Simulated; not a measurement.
# ZrZnAg in the AlB2 type: electron–phonon coupling and resistivity

How good a conductor is ZrZnAg in the AlB2 type when only phonons scatter, and how much computing does the answer need?

Main program and level: unnamed code; DFT PBE, scalar-relativistic, plane waves, PAW; PAW set soft_1.

The structure was built from a prototype and need not be the compound's stable phase.

### Step 1. The structure

The structure is hexagonal, space group P-6m2 (No. 187). The conventional cell has a = 3.937 Å, b = 3.937 Å, c = 4.133 Å, α = 90.00°, β = 90.00°, γ = 120.00°. Nearest to Zr lie 6 Ag at 3.07 Å and 6 Zn at 3.07 Å. Nearest to Zn lie 3 Ag at 2.27 Å and 6 Zr at 3.07 Å. Ag has 3 Zn at 2.27 Å and 6 Zr at 3.07 Å nearest. Farther neighbours are not listed.

As a file:

```cif
data_structure
_symmetry_space_group_name_H-M 'P-6m2'
_symmetry_Int_Tables_number 187
_cell_length_a 3.9366
_cell_length_b 3.9366
_cell_length_c 4.1335
_cell_angle_alpha 90.000
_cell_angle_beta 90.000
_cell_angle_gamma 120.000
_cell_volume 55.48
loop_
_atom_site_label
_atom_site_type_symbol
_atom_site_symmetry_multiplicity
_atom_site_Wyckoff_symbol
_atom_site_fract_x
_atom_site_fract_y
_atom_site_fract_z
_atom_site_occupancy
Zr1 Zr 1 a 0.00000 0.00000 0.00000 1
Zn1 Zn 1 d 0.33333 0.66667 0.50000 1
Ag1 Ag 1 f 0.66667 0.33333 0.50000 1
```

### Step 2. Rough relaxation

Large forces or a large pressure at the start call for a first relaxation with loose thresholds.

input.yaml

```yaml
crystal:
  lattice:
    - [3.93664, 0.0, 0.0]
    - [-1.96832, 3.40923, 0.0]
    - [0.0, 0.0, 4.13348]
  atoms:
    - { symbol: Zr, position: [0.0, 0.0, 0.0] }
    - { symbol: Zn, position: [0.33333333, 0.66666667, 0.5] }
    - { symbol: Ag, position: [0.66666667, 0.33333333, 0.5] }
kpoints:
  mp_grid: { grid: [6, 6, 6] }
hamiltonian:
  xc: pbe
  pseudopotentials: { kind: paw, paw: { folder: soft_1 } }
scf:
  occupations: { method: gaussian, width: 0.1 }
output:
  forces: true
  stress: true
  eigenvalues: true
relax:
  adjacent_minimum: "off"
  f_tol: 0.05
  max_steps: 80
  cell: { stress_tol: 0.5 }
```

On the command line:

```console
$ dft run input.yaml --threads 4 --pin off --max-ram 12288MiB --backend cpu --events-out ev --progress --plain --runs-dir out
```

Numbers of over 12 decimals in the logs are rounded to 6 here.

Log:

```text
The last accepted step is kept in <dir> (removed where the run ends without a failure and the disk answers)
Engine: dft, aarch64-unknown-linux-gnu
Pseudopotentials: kind: paw
Pseudopotential: Zr, paw, valence charge 12, recommended cutoff 420 eV (normal), soft_1/Zr.paw
Pseudopotential: Zn, paw, valence charge 12, recommended cutoff 420 eV (normal), soft_1/Zn.paw
Pseudopotential: Ag, paw, valence charge 19, recommended cutoff 420 eV (normal), soft_1/Ag.paw
Functional definition: PBE
  parameter kappa = 0.804
  parameter beta = 0.066725
  exchange = pbe_x(kappa = kappa, mu = beta*pi^2/3)
  correlation = pbe_c(beta = beta)
Crystal: 3 atoms, lattice volume = 55.475 Å³
Basis set: ecut = 420 eV, 1105 PW (Γ), exchange–correlation on 54×54×60 points (8 copies of the dense FFT grid, shifted against one another)
Bands: 26, of which v1, the nominal top of the filled ones, is band 22 counted from 1 (21 counted from 0)
Symmetry: 12 space group operations
Space group: P-6m2 (ITA 187), of the structure as read, at distance tolerance 3.8e-5 Å
k-points: 28 of 216 (time reversal used)
Non-local potential: Zr, projectors of the file, l = 0: 3, l = 1: 2, l = 2: 2, l = 3: 1
Non-local potential: Zn, projectors of the file, l = 0: 2, l = 1: 2, l = 2: 3, l = 3: 1
Non-local potential: Ag, projectors of the file, l = 0: 3, l = 1: 2, l = 2: 2, l = 3: 1
PAW form: soft (Blöchl's): semilocal exchange-correlation on the pseudo side does not see the compensation charge
PAW one-centre angular grid: Zr, 590 points (default); XC on 64 Gauss nodes
PAW one-centre angular grid: Zn, 590 points (default); XC on 64 Gauss nodes
PAW one-centre angular grid: Ag, 590 points (default); XC on 64 Gauss nodes
Initial density: superposition of atomic densities (chi_scale 0.1, normalization cell, long waves kept (reshape's long-wave potential 0.00 eV rms))
Initial wavefunctions: pseudopotential atomic-orbital guess
Functional: x = pbe(κ = 0.804, μ = 0.219515), c = pbe(β = 0.066725)
SCF iter   1: F=—  HF=-15095.983104 eV  |F-HF|=—  |Δ(HF+E_count)|=         —  Δρ=1.70e-1  dr2=2.42e1  ethr=3.10e-3  ⟨swp⟩=5.1  Hψ=2972  notcnv=0
preconditioner: auto → Kerker (q_TF=auto, 2.615 Å⁻¹)  [metal: Δε(μ)=0.002 eV  Ē_g=10.364 eV  σ=0.100 eV  W_gap=0.01  n_scr=20 (ndim 8)  ℏωp=28.6 eV  f_vac=0.000  D(μ)=7.20/eV (n_scr^D=96)]
SCF iter   2: F=—  HF=-15093.577535 eV  |F-HF|=—  |Δ(HF+E_count)|=    2.41e0  Δρ=7.76e-2  dr2=6.30e0  ethr=3.10e-3  ⟨swp⟩=2.0  Hψ=1650  notcnv=0  defer=2
SCF iter   3: F=—  HF=-15092.669091 eV  |F-HF|=—  |Δ(HF+E_count)|=   9.08e-1  Δρ=2.94e-2  dr2=1.02e0  ethr=3.10e-3  ⟨swp⟩=2.1  Hψ=1258  notcnv=0  defer=2
SCF iter   4: F=—  HF=-15092.488888 eV  |F-HF|=—  |Δ(HF+E_count)|=   1.80e-1  Δρ=1.54e-2  dr2=2.39e-1  ethr=2.37e-3  ⟨swp⟩=2.0  Hψ=1439  notcnv=0  defer=4
SCF iter   5: F=—  HF=-15092.429799 eV  |F-HF|=—  |Δ(HF+E_count)|=   5.91e-2  Δρ=4.04e-3  dr2=1.07e-2  ethr=5.55e-4  ⟨swp⟩=2.1  Hψ=1233  notcnv=0  defer=4
SCF iter   6: F=—  HF=-15092.426756 eV  |F-HF|=—  |Δ(HF+E_count)|=   3.04e-3  Δρ=1.15e-3  dr2=4.38e-4  ethr=2.48e-5  ⟨swp⟩=1.9  Hψ=1208  notcnv=0  defer=4
SCF iter   7: F=—  HF=-15092.426869 eV  |F-HF|=—  |Δ(HF+E_count)|=   1.13e-4  Δρ=5.02e-4  dr2=8.90e-5  ethr=1.02e-6  ⟨swp⟩=2.0  Hψ=1062  notcnv=0  defer=4
SCF iter   8: F=—  HF=-15092.426847 eV  |F-HF|=—  |Δ(HF+E_count)|=   2.19e-5  Δρ=8.49e-5  dr2=3.35e-6  ethr=2.07e-7  ⟨swp⟩=2.1  Hψ=964  notcnv=0  defer=4
SCF iter   9: F=—  HF=-15092.426849 eV  |F-HF|=—  |Δ(HF+E_count)|=   1.59e-6  Δρ=3.36e-5  dr2=5.70e-7  ethr=7.79e-9  ⟨swp⟩=2.0  Hψ=1171  notcnv=0  defer=4
SCF iter  10: F=-15092.426849 eV  HF=-15092.426849 eV  |F-HF|=2.11e-8  |Δ(HF+E_count)|=   7.88e-8  Δρ=7.02e-6  dr2=4.31e-8  ethr=2.33e-10  ⟨swp⟩=5.8  Hψ=2917  notcnv=0
the search or the solves at the SCF's close seem to have found levels that the self-consistency loop had missed (the run counts 1). By its estimate they hold under 1e-12 electrons; where the run keeps them, the occupations were computed again with them
SCF 1 converged in 10 iterations: F = -15092.426849 eV  dr2 = 4.31e-8
  greatest PAW one-centre occupation: 1.002 electrons in one spin orbital (limit 2), on the Ag atom at site 2 (counted from 0), in its partial waves of l = 0
relax step   1: F+E_penalty+E_count = -15092.42684887 eV  Δ(F+E_penalty+E_count) = +0.000e0 eV  max|allowed force component| = 1.449e-16 eV/Å  Δτ_max = 0.0000 Å  P = +13.527 GPa  Ω = 55.475 Å³  (10 SCF iters, dr2 threshold 1.00e-7 eV, accepted)
Crystal: 3 atoms, lattice volume = 58.818 Å³
Basis set: ecut = 420 eV, 1141 PW (Γ), exchange–correlation on 54×54×60 points (8 copies of the dense FFT grid, shifted against one another)
Initial density: handed on by an earlier stage of this run
Initial wavefunctions: those handed on with the density
iter 1 solved again at ethr=2.91e-4 eV; its pass at ethr=3.10e-3 eV (dr2=1.25e-1 eV) is discarded
SCF iter   1: F=—  HF=-15093.046102 eV  |F-HF|=—  |Δ(HF+E_count)|=         —  Δρ=1.12e-2  dr2=1.26e-1  ethr=2.91e-4  ⟨swp⟩=1.0  Hψ=4348  notcnv=0
preconditioner: auto → Kerker (q_TF=auto, 2.590 Å⁻¹)  [metal: Δε(μ)=0.022 eV  Ē_g=11.359 eV  σ=0.100 eV  W_gap=0.12  n_scr=20 (ndim 8)  ℏωp=27.8 eV  f_vac=0.000  D(μ)=5.63/eV (n_scr^D=70)]
SCF iter   2: F=—  HF=-15093.023361 eV  |F-HF|=—  |Δ(HF+E_count)|=   2.27e-2  Δρ=5.27e-3  dr2=2.47e-2  ethr=2.91e-4  ⟨swp⟩=2.0  Hψ=962  notcnv=0
SCF iter   3: F=—  HF=-15093.019026 eV  |F-HF|=—  |Δ(HF+E_count)|=   4.33e-3  Δρ=2.25e-3  dr2=5.09e-3  ethr=5.74e-5  ⟨swp⟩=2.0  Hψ=990  notcnv=0
SCF iter   4: F=—  HF=-15093.018240 eV  |F-HF|=—  |Δ(HF+E_count)|=   7.87e-4  Δρ=1.88e-3  dr2=1.26e-3  ethr=1.18e-5  ⟨swp⟩=2.0  Hψ=1166  notcnv=0
SCF iter   5: F=—  HF=-15093.017735 eV  |F-HF|=—  |Δ(HF+E_count)|=   5.05e-4  Δρ=4.42e-4  dr2=1.16e-4  ethr=2.93e-6  ⟨swp⟩=2.0  Hψ=1097  notcnv=0
SCF iter   6: F=—  HF=-15093.017711 eV  |F-HF|=—  |Δ(HF+E_count)|=   2.40e-5  Δρ=1.91e-4  dr2=1.37e-5  ethr=2.69e-7  ⟨swp⟩=2.5  Hψ=1166  notcnv=0
SCF iter   7: F=—  HF=-15093.017710 eV  |F-HF|=—  |Δ(HF+E_count)|=   5.39e-7  Δρ=3.80e-5  dr2=6.78e-7  ethr=3.20e-8  ⟨swp⟩=2.0  Hψ=1069  notcnv=0
SCF iter   8: F=-15093.017710 eV  HF=-15093.017710 eV  |F-HF|=3.13e-8  |Δ(HF+E_count)|=   1.11e-7  Δρ=1.08e-5  dr2=5.79e-8  ethr=6.98e-10  ⟨swp⟩=6.7  Hψ=3490  notcnv=0
SCF 2 converged in 8 iterations: F = -15093.017710 eV  dr2 = 5.79e-8
[...]
[... from here on, the SCF cycles and remarks between the steps are left out ...]
relax step   4: F+E_penalty+E_count = -15093.55837088 eV  Δ(F+E_penalty+E_count) = -2.472e-1 eV  max|allowed force component| = 5.551e-17 eV/Å  Δτ_max = 0.0000 Å  P = +0.312 GPa  Ω = 57.400 Å³  energy of the carried Pulay correction = -1.131e-3 eV  (7 SCF iters, dr2 threshold 3.00e-7 eV, accepted)
relax step   5: F+E_penalty+E_count = -15093.76101247 eV  Δ(F+E_penalty+E_count) = -2.026e-1 eV  max|allowed force component| = 1.727e-16 eV/Å  Δτ_max = 0.0000 Å  P = +0.705 GPa  Ω = 56.070 Å³  energy of the carried Pulay correction = -6.292e-4 eV  (9 SCF iters, dr2 threshold 3.00e-7 eV, accepted)
relax step   6: F+E_penalty+E_count = -15093.89392185 eV  Δ(F+E_penalty+E_count) = -1.329e-1 eV  max|allowed force component| = 5.860e-17 eV/Å  Δτ_max = 0.0000 Å  P = +1.567 GPa  Ω = 54.725 Å³  energy of the carried Pulay correction = -1.061e-4 eV  (8 SCF iters, dr2 threshold 3.00e-7 eV, accepted)
relax step   7: F+E_penalty+E_count = -15093.99259932 eV  Δ(F+E_penalty+E_count) = -9.868e-2 eV  max|allowed force component| = 9.946e-17 eV/Å  Δτ_max = 0.0000 Å  P = +1.423 GPa  Ω = 53.622 Å³  energy of the carried Pulay correction = +3.144e-4 eV  (7 SCF iters, dr2 threshold 3.00e-7 eV, accepted)
relax step   8: F+E_penalty+E_count = -15093.91402873 eV  Δ(F+E_penalty+E_count) = +7.857e-2 eV  max|allowed force component| = 1.542e-18 eV/Å  Δτ_max = 0.0000 Å  P = +0.924 GPa  Ω = 53.319 Å³  energy of the carried Pulay correction = +3.691e-4 eV  (7 SCF iters, dr2 threshold 3.00e-7 eV, rejected (line search))
relax step   9: F+E_penalty+E_count = -15093.98415946 eV  Δ(F+E_penalty+E_count) = +8.440e-3 eV  max|allowed force component| = 5.474e-17 eV/Å  Δτ_max = 0.0000 Å  P = -3.189 GPa  Ω = 55.711 Å³  energy of the carried Pulay correction = -6.621e-4 eV  (8 SCF iters, rejected (line search))
relax step  10: F+E_penalty+E_count = -15093.99990877 eV  Δ(F+E_penalty+E_count) = -7.309e-3 eV  max|allowed force component| = 5.320e-17 eV/Å  Δτ_max = 0.0000 Å  P = +0.940 GPa  Ω = 53.665 Å³  energy of the carried Pulay correction = +2.717e-4 eV  (8 SCF iters, accepted)
relax step  11: F+E_penalty+E_count = -15094.00113718 eV  Δ(F+E_penalty+E_count) = -1.228e-3 eV  max|allowed force component| = 9.637e-17 eV/Å  Δτ_max = 0.0000 Å  P = -0.034 GPa  Ω = 54.132 Å³  energy of the carried Pulay correction = +5.808e-5 eV  (6 SCF iters, dr2 threshold 3.00e-7 eV, accepted)
relax step  12: F+E_penalty+E_count = -15094.03114931 eV  Δ(F+E_penalty+E_count) = -3.001e-2 eV  max|allowed force component| = 9.946e-17 eV/Å  Δτ_max = 0.0000 Å  P = +0.948 GPa  Ω = 54.132 Å³  stress off target by 1.47e0 GPa  SCF on the basis re-selected at this cell (its energy is not comparable with the rows above)  (6 SCF iters)
relax step  13: F+E_penalty+E_count = -15094.03401569 eV  Δ(F+E_penalty+E_count) = -2.866e-3 eV  max|allowed force component| = 1.172e-16 eV/Å  Δτ_max = 0.0000 Å  P = +0.193 GPa  Ω = 54.498 Å³  energy of the carried Pulay correction = -1.838e-4 eV  (6 SCF iters, dr2 threshold 3.00e-7 eV, accepted)
iter 1 solved again at ethr=2.27e-7 eV; its pass at ethr=3.10e-3 eV (dr2=9.77e-5 eV) is discarded
SCF iter   1: F=—  HF=-15094.034184 eV  |F-HF|=—  |Δ(HF+E_count)|=         —  Δρ=1.14e-4  dr2=2.05e-7  ethr=2.27e-7  ⟨swp⟩=3.0  Hψ=4800  notcnv=0
preconditioner: auto → none  [metal: Δε(μ)=0.037 eV  Ē_g=11.511 eV  σ=0.100 eV  W_gap=0.20  n_scr=8 (ndim 8)  ℏωp=28.9 eV  f_vac=0.000  D(μ)=1.37/eV (n_scr^D=6)]
SCF iter   2: F=—  HF=-15094.034206 eV  |F-HF|=—  |Δ(HF+E_count)|=   2.19e-5  Δρ=5.96e-5  dr2=1.27e-7  ethr=4.78e-10  ⟨swp⟩=2.1  Hψ=1276  notcnv=0
SCF iter   3: F=—  HF=-15094.034212 eV  |F-HF|=—  |Δ(HF+E_count)|=   5.87e-6  Δρ=1.65e-5  dr2=5.40e-8  ethr=2.95e-10  ⟨swp⟩=2.0  Hψ=1089  notcnv=0
iter 4 did not close the SCF: its close was put off for the readings that it lacked (scf_convergence_deferred on its scf_iter line)
SCF iter   4: F=-15094.034212 eV  HF=-15094.034212 eV  |F-HF|=5.24e-9  |Δ(HF+E_count)|=   1.81e-7  Δρ=1.76e-6  dr2=1.84e-10  ethr=1.26e-10  ⟨swp⟩=2.0  Hψ=1016  notcnv=0
iter 5 did not close the SCF: its close was put off for the readings that it lacked (scf_convergence_deferred on its scf_iter line)
SCF iter   5: F=-15094.034212 eV  HF=-15094.034212 eV  |F-HF|=2.47e-10  |Δ(HF+E_count)|=   5.04e-9  Δρ=4.18e-7  dr2=1.19e-11  ethr=1.00e-12  ⟨swp⟩=2.3  Hψ=1058  notcnv=0
SCF iter   6: F=-15094.034212 eV  HF=-15094.034212 eV  |F-HF|=3.64e-12  |Δ(HF+E_count)|=  2.51e-10  Δρ=6.05e-8  dr2=1.04e-12  ethr=1.00e-12  ⟨swp⟩=2.0  Hψ=1804  notcnv=0
SCF 14 converged in 6 iterations: F = -15094.034212 eV  dr2 = 1.04e-12
relax step  14: F+E_penalty+E_count = -15094.03421214 eV  Δ(F+E_penalty+E_count) = -1.965e-4 eV  max|allowed force component| = 1.203e-16 eV/Å  Δτ_max = 0.0000 Å  P = +0.191 GPa  Ω = 54.498 Å³  stress off target by 2.39e-1 GPa  SCF on the basis re-selected at this cell (its energy is not comparable with the rows above)  (6 SCF iters)
basis re-selected at this cell: Δ(F+E_penalty+E_count) = -1.965e-4 eV, ΔP = -0.002 GPa vs the last step (what re-selecting the basis moved, of the pressure what is left beyond the Pulay correction that the steps carried, after the strain that the cell walked since its last selection, with what the two solves' SCF thresholds leave and, on support functions, any second-order correction that the steps lacked; it is no m [...]
SCF converged after 6 iterations
Free energy (F): -15094.034212 eV
Harris-Foulkes:  -15094.034212 eV  (|F-HF|=3.64e-12)
Internal energy: -15094.027357 eV  (E = F + TS)
E sigma→0 (E₀):  -15094.030785 eV
Entropy (-TS):   -0.006855 eV (-2.285 meV/atom)
Fermi energy:    14.495321 eV
--- Per-component energies (eV) ---
  E_band       = -297.863719
  E_kinetic    = 930.099614
  E_local      = -4806.711787  (includes V_loc(G=0)·N_el)
  E_nonlocal   = 920.530365
  E_hartree    = 2050.974085
  E_xc         = -393.526405
  E_vxc        = -437.007983  (∫ρ·V_xc dr)
  E_paw        = -8812.161111  (= ΣΔE_a)
  E_vpaw       = -1006.722237  (= ΣTr[D̂ρ^β])
  E_aug_tail   = 0.000117  (compensation charges beyond the density's cutoff)
  E_ewald      = -4983.232235
  E_smearing   = -0.006855  (= −TS)
  E_closure    = 0.000000  (closes the sum)
  Σ components = -15094.034212   (vs F -15094.034212, Δ=0.00e0)
--- Forces (eV/Å), atoms counted from 1 ---
  atom   1  Zr     0.00000000     0.00000000     0.00000000
  atom   2  Zn    -0.00000000     0.00000000     0.00000000
  atom   3  Ag     0.00000000    -0.00000000     0.00000000
  max |Σ_I F_I| component: 8.33e-17 eV/Å
--- Stress (GPa, compression-positive) ---
        0.238800       0.000000       0.000000
        0.000000       0.238800       0.000000
        0.000000       0.000000       0.094973
  P = ⅓ Tr σ = 0.1909 GPa (1.909 kbar)
--- Band table (eV; the first three rows and the last of 28) ---
  k-point 0: bands = [... 18 lower, 10.1429, 13.0573, 13.0573, 13.3503, 16.9626, 18.1783, 18.1783, 19.0731]
  k-point 1: bands = [... 18 lower, 9.8148, 13.7199, 13.7199, 14.2836, 16.4807, 16.4807, 17.2491, 20.5228]
  k-point 2: bands = [... 18 lower, 10.1143, 14.7542, 15.0022, 15.0022, 15.2683, 15.2683, 18.1679, 19.1290]
  k-point 27: bands = [... 18 lower, 11.2642, 12.7711, 13.6279, 14.3489, 15.4588, 17.3995, 18.0452, 18.3410]
--- Relaxed structure (12 steps of the walk, 10 accepted, 2 SCFs on fresh bases) ---
  F+E_penalty+E_count = -15094.03421214 eV   max|allowed force component| = 1.203e-16 eV/Å   (the final SCF, on the basis selected at the relaxed cell)
  cell:  # Å, volume = 54.4976 Å³
    - [4.627391, 0, 0.0]
    - [-2.313695, 4.007438, 0.0]
    - [0.0, 0.0, 2.938832]
  atoms:
    - { symbol: Zr, position: [0, 0, 0.0] }
    - { symbol: Zn, position: [0.333333, 0.666667, 0.5] }
    - { symbol: Ag, position: [0.666667, 0.333333, 0.5] }
```

Wall time 21 s (4 threads of Arm Neoverse V1, shared host); peak memory 0.41 GiB.

Relaxation path:

```
step  energy less that of the first step (eV)  largest force component (eV/Å)  pressure (GPa)  volume (Å³)
   1                                   0.0000                          0.0000           13.53        55.48
   2                                  -0.5909                          0.0000            2.40        58.82
   3                                  -0.8843                          0.0000            0.59        58.48
   4                                  -1.1315                          0.0000            0.31        57.40
   5                                  -1.3342                          0.0000            0.70        56.07
   6                                  -1.4671                          0.0000            1.57        54.72
   7                                  -1.5657                          0.0000            1.42        53.62
   8                                  -1.4872                          0.0000            0.92        53.32
   9                                  -1.5573                          0.0000           -3.19        55.71
  10                                  -1.5731                          0.0000            0.94        53.67
  11                                  -1.5743                          0.0000           -0.03        54.13
 12*                                  -1.6043                          0.0000            0.95        54.13
  13                                  -1.6072                          0.0000            0.19        54.50
 14*                                  -1.6074                          0.0000            0.19        54.50
```

Relaxation steps marked * repeat the geometry before them on a plane-wave basis chosen anew for their cell, so energy and pressure can jump there. Relaxation steps 8, 9 were tried and not accepted.

The run keeps the 12 symmetry operations that it works with, so distortions that break them were not tested.

```
     cell as run  before  after   change
           a (Å)   3.937  4.627  +17.5 %
           b (Å)   3.937  4.627  +17.5 %
           c (Å)   4.133  2.939  -28.9 %
volume (Å³/atom)   18.49  18.17   -1.8 %
```

Final coordinates:

```xyz
3
Lattice="4.6274 0.0000 0.0000 -2.3137 4.0074 0.0000 0.0000 0.0000 2.9388" Properties=species:S:1:pos:R:3 pbc="T T T"
Zr    0.0000    0.0000    0.0000
Zn    0.0000    2.6716    1.4694
Ag    2.3137    1.3358    1.4694
```

Numbers from this step:

| Property | Result |
| --- | --- |
| pressure | 0.1909 GPa |
| volume per atom | 18.17 Å³/atom |
| metallic on mesh | yes |
| gap on the k-mesh | 0 eV |

The largest force is now zero by symmetry and the largest stress component 0.24 GPa.

(Part 1 of 4 ends here.)

[Logs are printed without paths, hosts, clocks, repeated set-up lines and the standing remarks that a program may print on its own settings, such as how far it seeks lower states.]

[Hosts, paths, dates, database ids (printed as entryN), source tags and the programs' standing remarks are cut or masked in the printed files.]
